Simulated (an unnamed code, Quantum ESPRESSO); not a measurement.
## Lattice dynamics of YB6 (Pm-3m) in two programs

Aim: the phonon dispersion of YB6 (Pm-3m), checked by a second program.

Program: Quantum ESPRESSO 7.5. Level of theory: DFT LDA, scalar-relativistic, plane waves, PseudoDojo norm-conserving pseudopotentials. Results are calculated unless marked as measured.

The database entry behind the starting cell differs from later determinations by our own check (about 0.3 % long, ideal inner coordinate), so it need not match the best structure at ambient conditions.

**1. Set-up**

It takes space group Pm-3m (No. 221, cubic). The conventional cell has a = 4.113 Å, b = 4.113 Å, c = 4.113 Å, α = 90.00°, β = 90.00°, γ = 90.00°. Nearest to Y lie 24 B at 3.03 Å. Nearest to B lie 6 B at 1.70 to 2.41 Å and 4 Y at 3.03 Å. Farther neighbours are not listed.

**2. A probe with smearing**

A cheap run with smearing and empty bands tells whether the crystal has a gap, which decides between fixed occupations and smearing later on.

probe.in reads:

```
&control
   calculation = 'scf'
   prefix = 'x'
   outdir = './tmp'
   pseudo_dir = './pseudo'
   tprnfor = .true.
   tstress = .true.
   verbosity = 'high'
/
&system
   ibrav = 0
   nat = 7
   ntyp = 2
   ecutwfc = 76.0
   occupations = 'smearing'
   smearing = 'gaussian'
   degauss = 0.01
/
&electrons
   conv_thr = 1.0d-07
   mixing_beta = 0.7
   electron_maxstep = 100
/
ATOMIC_SPECIES
 Y      88.9058  Y.upf
 B      10.8100  B.upf
CELL_PARAMETERS angstrom
     4.113000000    0.000000000    0.000000000
     0.000000000    4.113000000    0.000000000
     0.000000000    0.000000000    4.113000000
ATOMIC_POSITIONS crystal
 Y      0.000000000   0.000000000   0.000000000
 B      0.207000000   0.500000000   0.500000000
 B      0.500000000   0.207000000   0.500000000
 B      0.793000000   0.500000000   0.500000000
 B      0.500000000   0.793000000   0.500000000
 B      0.500000000   0.500000000   0.207000000
 B      0.500000000   0.500000000   0.793000000
K_POINTS automatic
 4 4 4 0 0 0
```

Started as:

```console
OMP_NUM_THREADS=1 mpirun -n 8 pw.x -nk 8 -in probe.in > probe.out
```

What it wrote:

```text
[banners, grids, parts of the stress and lines that vanish by symmetry left out]
Program PWSCF v.7.5
     Message from routine setup:
     using ibrav=0 with symmetry is DISCOURAGED, use correct ibrav instead
[...]
kinetic-energy cutoff     =      76.0000  Ry
     charge density cutoff     =     304.0000  Ry
     scf convergence threshold =      1.0E-07
[...]
Exchange-correlation= SLA  PW   NOGX NOGC
                           (   1   4   0   0   0   0   0)
[...]
48 Sym. Ops., with inversion, found
[...]
(     0          1          0      )
                  (     0          0          1      )
[...]
(  0.0000000  1.0000000  0.0000000 )
                  (  0.0000000  0.0000000  1.0000000 )
[...]
(     0         -1          0      )
                  (     0          0          1      )
[...]
number of k points=    10  Gaussian smearing, width (Ry)=  0.0100
[...]
End of self-consistent calculation
[...]
the Fermi energy is    11.2454 ev
!    total energy              =    -117.39986763 Ry
[...]
convergence has been achieved in  11 iterations
[...]
atom    1 type  1   force =     0.00000000    0.00000000    0.00000000
     atom    2 type  2   force =    -0.07334632    0.00000000    0.00000000
     atom    3 type  2   force =     0.00000000   -0.07334632    0.00000000
     atom    4 type  2   force =     0.07334632   -0.00000000    0.00000000
     atom    5 type  2   force =    -0.00000000    0.07334632    0.00000000
     atom    6 type  2   force =     0.00000000    0.00000000   -0.07334632
     atom    7 type  2   force =     0.00000000    0.00000000    0.07334632
[...]
Total force =     0.179661     Total SCF correction =     0.000052
[...]
total   stress  (Ry/bohr**3)                   (kbar)     P=      -62.89
[...]
XML data file, charge density, pseudopotentials, collected wavefunctions

   JOB DONE.
```

Elapsed: 5.4 s, on 8 MPI ranks of Arm Neoverse V1, shared host; 43 s of CPU time.

Numbers from this step:

```yaml
volume_per_atom: 9.940 Å³
pressure: -6.289 GPa
gap_on_the_k_mesh: 0 eV
```

No gap opens on this mesh, so smearing is kept; the start stands at -6.3 GPa.

**3. Relaxation**

The relaxation runs at a cutoff a fifth above that of the response, since stress converges more slowly with the basis than frequencies do. Forces and stress are brought to rest with tight thresholds.

relax.in, as its differences from probe.in of step 2:

```diff
@@ -1,3 +1,3 @@
 &control
-   calculation = 'scf'
+   calculation = 'vc-relax'
    prefix = 'x'
@@ -7,3 +7,5 @@
    tstress = .true.
-   verbosity = 'high'
+   forc_conv_thr = 2.0d-05
+   etot_conv_thr = 1.0d-07
+   nstep = 40
 /
@@ -13,11 +15,16 @@
    ntyp = 2
-   ecutwfc = 76.0
+   ecutwfc = 91
    occupations = 'smearing'
-   smearing = 'gaussian'
-   degauss = 0.01
+   smearing = 'mv'
+   degauss = 0.02
 /
 &electrons
-   conv_thr = 1.0d-07
+   conv_thr = 1.0d-11
    mixing_beta = 0.7
    electron_maxstep = 100
+/
+&ions
+/
+&cell
+   press_conv_thr = 0.2
 /
@@ -39,2 +46,2 @@
 K_POINTS automatic
- 4 4 4 0 0 0
+ 6 6 6 0 0 0
```

Started as:

```console
OMP_NUM_THREADS=1 mpirun -n 8 pw.x -nk 8 -in relax.in > relax.out
```

What it wrote:

```text
[banners, grids, parts of the stress and lines that vanish by symmetry left out]
[banner, memory and clock lines left out]
Program PWSCF v.7.5

[...]
kinetic-energy cutoff     =      91.0000  Ry
     charge density cutoff     =     364.0000  Ry
     scf convergence threshold =      1.0E-11
[...]
energy convergence thresh.=      1.0E-07
     force convergence thresh. =      2.0E-05
     press convergence thresh. =      2.0E-01
     Exchange-correlation= SLA  PW   NOGX NOGC
                           (   1   4   0   0   0   0   0)
[...]
48 Sym. Ops., with inversion, found
[...]
number of k points=    20  Marzari-Vanderbilt smearing, width (Ry)=  0.0200
[...]
End of self-consistent calculation
[...]
the Fermi energy is    11.2608 ev
!    total energy              =    -117.40059278 Ry
[...]
convergence has been achieved in  13 iterations
[...]
atom    1 type  1   force =     0.00000000    0.00000000    0.00000000
     atom    2 type  2   force =    -0.07659138    0.00000000    0.00000000
     atom    3 type  2   force =    -0.00000000   -0.07659138    0.00000000
     atom    4 type  2   force =     0.07659138    0.00000000    0.00000000
     atom    5 type  2   force =     0.00000000    0.07659138    0.00000000
     atom    6 type  2   force =     0.00000000    0.00000000   -0.07659138
     atom    7 type  2   force =     0.00000000    0.00000000    0.07659138
     Total force =     0.187610     Total SCF correction =     0.000000
[...]
total   stress  (Ry/bohr**3)                   (kbar)     P=      -63.84
[...]
number of bfgs steps    =   0
[...]
CELL_PARAMETERS (angstrom)
[...]
ATOMIC_POSITIONS (crystal)
Y                0.0000000000        0.0000000000        0.0000000000
B                0.1971457783        0.5000000000        0.5000000000
B                0.5000000000        0.1971457783        0.5000000000
B                0.8028542217        0.5000000000        0.5000000000
[...]
New effective cutoffs (rho, wfc):  372.03   93.01
[...]
End of self-consistent calculation
[...]
the Fermi energy is    11.6297 ev
!    total energy              =    -117.41889415 Ry
[...]
convergence has been achieved in  11 iterations
[...]
atom    1 type  1   force =     0.00000000    0.00000000    0.00000000
     atom    2 type  2   force =     0.02450251    0.00000000   -0.00000000
     atom    3 type  2   force =     0.00000000    0.02450251   -0.00000000
     atom    4 type  2   force =    -0.02450251    0.00000000   -0.00000000
     atom    5 type  2   force =     0.00000000   -0.02450251    0.00000000
     atom    6 type  2   force =     0.00000000    0.00000000    0.02450251
     atom    7 type  2   force =     0.00000000    0.00000000   -0.02450251
     Total force =     0.060019     Total SCF correction =     0.000000
[...]
total   stress  (Ry/bohr**3)                   (kbar)     P=      -39.72
[...]
number of bfgs steps    =   1
[...]
CELL_PARAMETERS (angstrom)
[...]
ATOMIC_POSITIONS (crystal)
[...]
New effective cutoffs (rho, wfc):  377.01   94.25
[...]
End of self-consistent calculation
[...]
the Fermi energy is    11.8998 ev
!    total energy              =    -117.42119770 Ry
[...]
convergence has been achieved in   9 iterations
[...]
Total force =     0.000508     Total SCF correction =     0.000001
[...]
total   stress  (Ry/bohr**3)                   (kbar)     P=       -0.20
[...]
number of bfgs steps    =   2
[...]
CELL_PARAMETERS (angstrom)
[...]
ATOMIC_POSITIONS (crystal)
[...]
New effective cutoffs (rho, wfc):  377.03   94.26
[...]
End of self-consistent calculation
[...]
the Fermi energy is    11.9011 ev
!    total energy              =    -117.42119780 Ry
[...]
convergence has been achieved in   6 iterations
[...]
Total force =     0.000031     Total SCF correction =     0.000001
[...]
total   stress  (Ry/bohr**3)                   (kbar)     P=        0.00
[...]
number of bfgs steps    =   3
[...]
small trust_radius: resetting bfgs history
[...]
CELL_PARAMETERS (angstrom)
[...]
ATOMIC_POSITIONS (crystal)
[...]
New effective cutoffs (rho, wfc):  377.03   94.26
[...]
End of self-consistent calculation
[...]
the Fermi energy is    11.9011 ev
!    total energy              =    -117.42119780 Ry
[...]
convergence has been achieved in   5 iterations
[...]
atom    7 type  2   force =     0.00000000    0.00000000   -0.00000735
     Total force =     0.000018     Total SCF correction =     0.000000
[...]
total   stress  (Ry/bohr**3)                   (kbar)     P=       -0.00
[...]
bfgs converged in   5 scf cycles and   4 bfgs steps
[...]
End of BFGS Geometry Optimization
     Final enthalpy           =    -117.4211978030 Ry
     File ./tmp/x.bfgs deleted, as requested
[...]
CELL_PARAMETERS (angstrom)
[...]
ATOMIC_POSITIONS (crystal)
[...]
B                0.5000000000        0.5000000000        0.1990044994
B                0.5000000000        0.5000000000        0.8009955006
[...]
Final scf calculation at the relaxed structure.
[...]
kinetic-energy cutoff     =      91.0000  Ry
     charge density cutoff     =     364.0000  Ry
     scf convergence threshold =      1.0E-13
[...]
press convergence thresh. =      2.0E-01
     Exchange-correlation= SLA  PW   NOGX NOGC
                           (   1   4   0   0   0   0   0)
[...]
48 Sym. Ops., with inversion, found
[...]
number of k points=    20  Marzari-Vanderbilt smearing, width (Ry)=  0.0200
[...]
c_bands:  2 eigenvalues not converged
[...]
End of self-consistent calculation
[...]
the Fermi energy is    11.9011 ev
!    total energy              =    -117.42119210 Ry
[...]
convergence has been achieved in  17 iterations
[...]
atom    1 type  1   force =     0.00000000    0.00000000    0.00000000
     atom    2 type  2   force =     0.00000717    0.00000000   -0.00000000
     atom    3 type  2   force =     0.00000000    0.00000717    0.00000000
     atom    4 type  2   force =    -0.00000717    0.00000000   -0.00000000
     atom    5 type  2   force =     0.00000000   -0.00000717    0.00000000
     atom    6 type  2   force =    -0.00000000    0.00000000    0.00000717
     atom    7 type  2   force =    -0.00000000    0.00000000   -0.00000717
     Total force =     0.000018     Total SCF correction =     0.000000
[...]
total   stress  (Ry/bohr**3)                   (kbar)     P=       -0.02
[...]
XML data file, charge density, pseudopotentials, collected wavefunctions
```

Run time: 47 s. Hardware: 8 MPI ranks.

Relaxation path:

| step | energy less that of the first step (eV) | largest force (eV/Å) | pressure (GPa) | volume (Å³) |
| --- | --- | --- | --- | --- |
| 1 | 0.0000 | 1.9692 | -6.38 | 69.58 |
| 2 | -0.2490 | 0.6300 | -3.97 | 67.34 |
| 3 | -0.2803 | 0.0053 | -0.02 | 66.01 |
| 4 | -0.2803 | 0.0003 | 0.00 | 66.00 |
| 5 | -0.2803 | 0.0002 | 0.00 | 66.00 |
| 6 | -0.2803 | 0.0002 | 0.00 | 66.00 |

| conventional cell, symmetrised | before | after | change |
| --- | --- | --- | --- |
| a (Å) | 4.113 | 4.041 | -1.7 % |
| b (Å) | 4.113 | 4.041 | -1.7 % |
| c (Å) | 4.113 | 4.041 | -1.7 % |
| volume (Å³/atom) | 9.94 | 9.43 | -5.1 % |

The atoms that moved most (Å, as changes of fractional coordinates times the final cell):

| atom | dx | dy | dz | length |
| --- | --- | --- | --- | --- |
| B2 | -0.032 | 0.000 | 0.000 | 0.032 |
| B3 | 0.000 | -0.032 | 0.000 | 0.032 |
| B6 | 0.000 | 0.000 | -0.032 | 0.032 |
| B4 | 0.032 | 0.000 | 0.000 | 0.032 |
| B7 | 0.000 | 0.000 | 0.032 | 0.032 |
| B5 | 0.000 | 0.032 | 0.000 | 0.032 |

The last row of the table of steps is pw.x's closing run on a basis chosen anew for the final cell, so its energy can jump.

This step gave:

| Quantity | Value |
| --- | --- |
| volume per atom | 9.429 Å³ |
| pressure | -0.002 GPa |

The volume changes by -5.1 % from the cell with which this run began.

**4. Self-consistent run for the response**

Perturbation theory inherits every error of the wavefunctions, so the threshold is set near the limit of the arithmetic. Smearing stays on, as the first look found no gap above 0.3 eV.

scf.in reads:

```
&control
   calculation = 'scf'
   prefix = 'x'
   outdir = './tmp'
   pseudo_dir = './pseudo'
   tprnfor = .true.
   tstress = .true.
/
&system
   ibrav = 0
   nat = 7
   ntyp = 2
   ecutwfc = 76.0
   occupations = 'smearing'
   smearing = 'mv'
   degauss = 0.02
/
&electrons
   conv_thr = 1.0d-12
   mixing_beta = 0.7
   electron_maxstep = 100
/
ATOMIC_SPECIES
 Y      88.9058  Y.upf
 B      10.8100  B.upf
CELL_PARAMETERS angstrom
     4.041305318    0.000000000    0.000000000
     0.000000000    4.041305318    0.000000000
     0.000000000    0.000000000    4.041305318
ATOMIC_POSITIONS crystal
 Y      0.000000000   0.000000000   0.000000000
 B      0.199004499   0.500000000   0.500000000
 B      0.500000000   0.199004499   0.500000000
 B      0.800995501   0.500000000   0.500000000
 B      0.500000000   0.800995501   0.500000000
 B      0.500000000   0.500000000   0.199004499
 B      0.500000000   0.500000000   0.800995501
K_POINTS automatic
 6 6 6 0 0 0
```

Started as:

```console
OMP_NUM_THREADS=1 mpirun -n 8 pw.x -nk 8 -in scf.in > scf.out
```

What it wrote:

```text
[banners, grids, parts of the stress and lines that vanish by symmetry left out]
[banner, memory and clock lines left out]
Program PWSCF v.7.5

[...]
kinetic-energy cutoff     =      76.0000  Ry
     charge density cutoff     =     304.0000  Ry
     scf convergence threshold =      1.0E-12
[...]
Exchange-correlation= SLA  PW   NOGX NOGC
                           (   1   4   0   0   0   0   0)
[...]
48 Sym. Ops., with inversion, found
[...]
number of k points=    20  Marzari-Vanderbilt smearing, width (Ry)=  0.0200
[...]
End of self-consistent calculation
[...]
the Fermi energy is    11.9012 ev
!    total energy              =    -117.42087906 Ry
[...]
convergence has been achieved in  13 iterations
[...]
atom    1 type  1   force =     0.00000000    0.00000000    0.00000000
     atom    2 type  2   force =     0.00002348    0.00000000   -0.00000000
     atom    3 type  2   force =     0.00000000    0.00002348    0.00000000
     atom    4 type  2   force =    -0.00002348    0.00000000    0.00000000
     atom    5 type  2   force =    -0.00000000   -0.00002348   -0.00000000
     atom    6 type  2   force =    -0.00000000    0.00000000    0.00002348
     atom    7 type  2   force =    -0.00000000    0.00000000   -0.00002348
     Total force =     0.000058     Total SCF correction =     0.000000
[...]
total   stress  (Ry/bohr**3)                   (kbar)     P=       -1.13
[...]
XML data file, charge density, pseudopotentials, collected wavefunctions
```

It took 8.9 s on 8 MPI ranks; 70 s of CPU time.

Numbers from this step:

| Quantity | Value |
| --- | --- |
| pressure | -0.1130 GPa |

The cell stands at -0.11 GPa, close enough for phonons.

(Part 1 of 4 ends here.)

[Host names and launcher messages were left out of these logs when they were recorded.]

[Logs are printed without paths, hosts, clocks, repeated set-up lines and the standing remarks that a program may print on its own settings, such as how far it seeks lower states.]

[Hosts, paths, dates, database ids (printed as entryN), source tags and the programs' standing remarks are cut or masked in the printed files.]
